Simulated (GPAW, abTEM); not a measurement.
## SnC monolayer, Ge on a Sn site: independent atoms against a DFT potential

Question: image and diffraction simulations usually add up neutral spherical atoms. How large is the error for a SnC monolayer, Ge on a Sn site, in scanning-probe images and phase-contrast images?

The sheet lies in the middle of a cell with vacuum above and below. All numbers are calculated.

### 1. Relax the structure

The density hangs on the geometry, so the atoms are relaxed first, from slightly displaced sites so that no symmetry traps them, in the host's fixed cell.

Settings: GPAW 26.7.0, PBE, 400 eV, 1×1×1 k-points, Fermi–Dirac width 0.05 eV, BFGS to 0.05 eV/Å.

```console
$ OMP_NUM_THREADS=1 mpirun -n 4 gpaw python run.py > gpaw.log
```

```text
BFGS:    0     -124.257956        2.109938
BFGS:    1     -124.523959        1.607185
BFGS:    2     -124.813794        0.720045
BFGS:    3     -124.867395        0.651276
...
BFGS:   10     -124.965079        0.082370
BFGS:   11     -124.966098        0.060380
BFGS:   12     -124.966721        0.040471
cell  10.8000 12.4708 10.0000  90.00 90.00 90.00
```

After 12 steps the energy has changed by -0.709 eV; the last force printed is 0.040 eV/Å. It took 4.1 min on 4 cores of Arm Neoverse N1 (shared host), peak memory 1.1 GiB.

Shortest distances after relaxation: C–Ge 1.929 Å, C–Sn 2.074 Å, C–C 3.334 Å, Ge–Sn 3.534 Å.

### 2. The all-electron density

Fast electrons feel the potential of the nuclei and of all the electrons, so the PAW density is rebuilt with its core regions. Subtracting spherical free atoms from the same code cancels the cores and leaves the deformation density Δρ, the part due to bonding.

Settings: PBE, 500 eV, 1×1×1 k-points, Fermi–Dirac width 0.05 eV; supercell of 24 atoms.

```console
$ OMP_NUM_THREADS=1 mpirun -n 4 gpaw python run.py > gpaw.log
```

```text
|iter:   1|       0s | -153.577961 | +0.16 |       |
|iter:   2|       4s | -145.951746 | -1.07 | -0.80 |
|iter:   3|       7s | -127.355363 | +0.02 | -0.86 |
...
|iter:  12|      39s | -127.166139c| -6.84 | -4.49c|
|iter:  13|      43s | -127.166140c| -7.37 | -4.88c|
|iter:  14|      45s | -127.166140c| -7.64c| -5.15c|
```

```text
grid (112, 140, 108)  electrons 654.000  moved by bonding 8.062 e
deformation density beyond 0.5 A of the nuclei: max 0.247, min -0.101 e/A^3
```

Deformation density in a plane through the shortest contact of the Ge atom at the origin, in 0.01 e/Å³ (clipped at ±99); x from -1.6 to 3.5 Å, y from 2.4 down to -2.4 Å:

```text
  5   5  13  20  13   3  -3  -4  -2  -1   1   4  -1  -5  -4  -5
 13   .   .   8   7   2  -2  -3  -3  -4  -4  -6  -4   .   .   1
 17   .   .   .   2   1  -2  -3  -3  -3  -4  -6  -3   .   .   6
  8   1  11  21  14   3  -3  -4  -2  -1   3   4  -3  -4  -3  -3
  2   4  14  19   9  -3  -7  -3   2   3   8  17  16   4  -3  -5
 -2  -2   0  -3  -5   .  -6   4  14   6   .  12  13   7   0  -3
 -4  -5  -8  -7   .   .  -5   8  24  14   .   .  -1   3   0  -3
 -2  -2   0  -3  -4   .  -6   4  14   6   .  13  13   7   0  -3
  2   4  14  19   9  -3  -7  -2   2   3   8  17  16   4  -3  -5
  8   1  11  20  14   3  -3  -4  -2  -1   3   5  -3  -4  -3  -3
 17   .   .   .   2   1  -2  -3  -3  -3  -4  -5  -3   .   .   5
 13   .   .   8   7   2  -2  -3  -3  -4  -4  -6  -3   .   .   1
  5   5  14  20  13   2  -3  -4  -2  -1   2   4  -1  -6  -4  -5
```

Atoms in or within 0.15 Å of the plane: Sn (3.1, -1.8), Sn (3.1, 1.8), C (-0.9, -1.7), C (1.9, 0.0), C (-0.9, 1.7), Ge (0.0, 0.0) Å. Dots mark points within about 0.45 Å of a nucleus; large values next to them are atomic features.

Along the shortest contact from the Ge atom at the map's origin, Ge–C at 1.93 Å, Δρ is +0.19 e/Å³ at the midpoint and highest, +0.24, 1.16 Å from Ge (points within 0.5 Å of a nucleus left out): a bond charge, the mark of covalency, pulled towards C. At the midpoints of other shortest contacts it is +0.13 (Sn–C, 2.07 Å) and -0.06 (C–C, 3.33 Å) e/Å³. Point values carry grid noise of about 0.01 e/Å³. The run needed 14 iterations, 81 s.

Atoms whose charge stands out: Ge24 +0.404, C22 -0.470, C18 -0.473, C21 -0.479, C23 -0.508, C19 -0.507 e; averages by element: Sn +0.505, C -0.497, Ge +0.404 e.

### 3. Scanning probe: integrated centre of mass and ABF

The integrated centre-of-mass signal follows the projected potential of a thin sample, so it responds to any shift of charge; annular bright field is given beside it. The probe is focused on the sheet.

Settings: abTEM 1.0.9, 80 kV, 2×1×1 cells, grid 182×105, 10 slices, atoms at rest, semi-angle 35 mrad, ABF 18–35 mrad, Gaussian source blur σ = 0.25 Å; iCOM in arbitrary units. Columns, named by their atoms per repeat: Ge (7.20, 6.24), C_1st (7.20, 4.31), Sn_2nd (5.43, 9.30), C_3rd (7.20, 10.40), Sn_far (10.77, 0.00), C_far (1.80, 1.02), void (5.40, 11.54) Å; 'void' is a point in the widest open channel, away from the defect; 1st, 2nd and so on count shells round it.

```
column  iCOM − void, atoms  bonded  change (%)  ABF, atoms (%)  bonded (%)
    Ge              0.0270  0.0268        -0.6           69.30       69.27
 C_1st              0.0100  0.0083       -17.9           71.41       71.42
Sn_2nd              0.0403  0.0406        +0.7           66.80       66.75
 C_3rd              0.0101  0.0083       -17.7           71.41       71.41
Sn_far              0.0400  0.0404        +0.8           67.06       67.01
 C_far              0.0101  0.0084       -17.3           71.40       71.41
```

Against the void, C_1st changes by -17.9 % and Sn_far by +0.8 %. Screening by site charges alone doesn't account for these signs and sizes; the redistribution between atoms, bonds and voids matters as well. At these points the largest ABF change is 0.047 % of the beam. Time: 58 s.

### 4. Phase-contrast images through focus

Defocus sets how strongly, and with which sign, the lens passes each spatial frequency; bonding changes the potential mostly at the lowest ones. Defocus counts from the exit plane, 4.5 Å below the sheet's middle.

Settings: abTEM 1.0.9, 80 kV, 1×1×1 cells, grid 135×156, 10 slices, atoms at rest, Cs -15 μm, focal spread 30 Å, aperture 35 mrad; positive defocus is underfocus. Intensity relative to vacuum, independent atoms / with bonding. Columns, named by their atoms per repeat: Ge (7.20, 6.24), C_1st (7.20, 4.31), Sn_2nd (5.43, 9.30), C_3rd (7.20, 10.40), Sn_far (10.77, 0.00), C_far (1.80, 1.02), void (5.40, 11.54) Å; 'void' is a point in the widest open channel, away from the defect; 1st, 2nd and so on count shells round it.

| defocus (Å) | Ge | C_1st | Sn_2nd | C_3rd | Sn_far | void |
| --- | --- | --- | --- | --- | --- | --- |
| -200 | 1.286 / 1.289 | 0.959 / 0.950 | 1.282 / 1.292 | 0.932 / 0.921 | 1.290 / 1.299 | 0.848 / 0.850 |
| -130 | 1.056 / 1.066 | 0.879 / 0.858 | 1.136 / 1.152 | 0.870 / 0.848 | 1.134 / 1.150 | 0.789 / 0.798 |
| -50 | 1.128 / 1.135 | 1.043 / 1.031 | 1.172 / 1.180 | 1.048 / 1.036 | 1.179 / 1.186 | 0.976 / 0.981 |
| 130 | 0.747 / 0.741 | 0.921 / 0.940 | 0.720 / 0.709 | 0.923 / 0.943 | 0.716 / 0.706 | 1.068 / 1.057 |
| 200 | 1.038 / 1.045 | 1.071 / 1.075 | 0.985 / 0.985 | 1.090 / 1.097 | 0.975 / 0.975 | 1.125 / 1.122 |

The largest change at any listed point, and its share of that image's contrast range (maximum minus minimum): 0.011 (2 %) at -200 Å, 0.022 (5 %) at -130 Å, 0.013 (5 %) at -50 Å, 0.020 (4 %) at 130 Å, 0.007 (2 %) at 200 Å.

### 5. Answer

Putting the DFT potential in place of independent atoms changes iCOM column contrast by -17.9 to +0.8 % and phase contrast by up to 5 % of its range. The shortest bond, Ge–C, has Δρ = +0.19 e/Å³ at its midpoint, a covalent bond charge. Limits: the bonding term is static and added to Lobato atoms; no inelastic scattering; a small supercell, so defects interact.

[Outputs are excerpts: Python notices, other lines and further rows are left out; steps that failed or that the build refused (PBEsol, TPSS) are not shown.]

[Logs are printed without paths, hosts, clocks, repeated set-up lines and the standing remarks that a program may print on its own settings, such as how far it seeks lower states.]
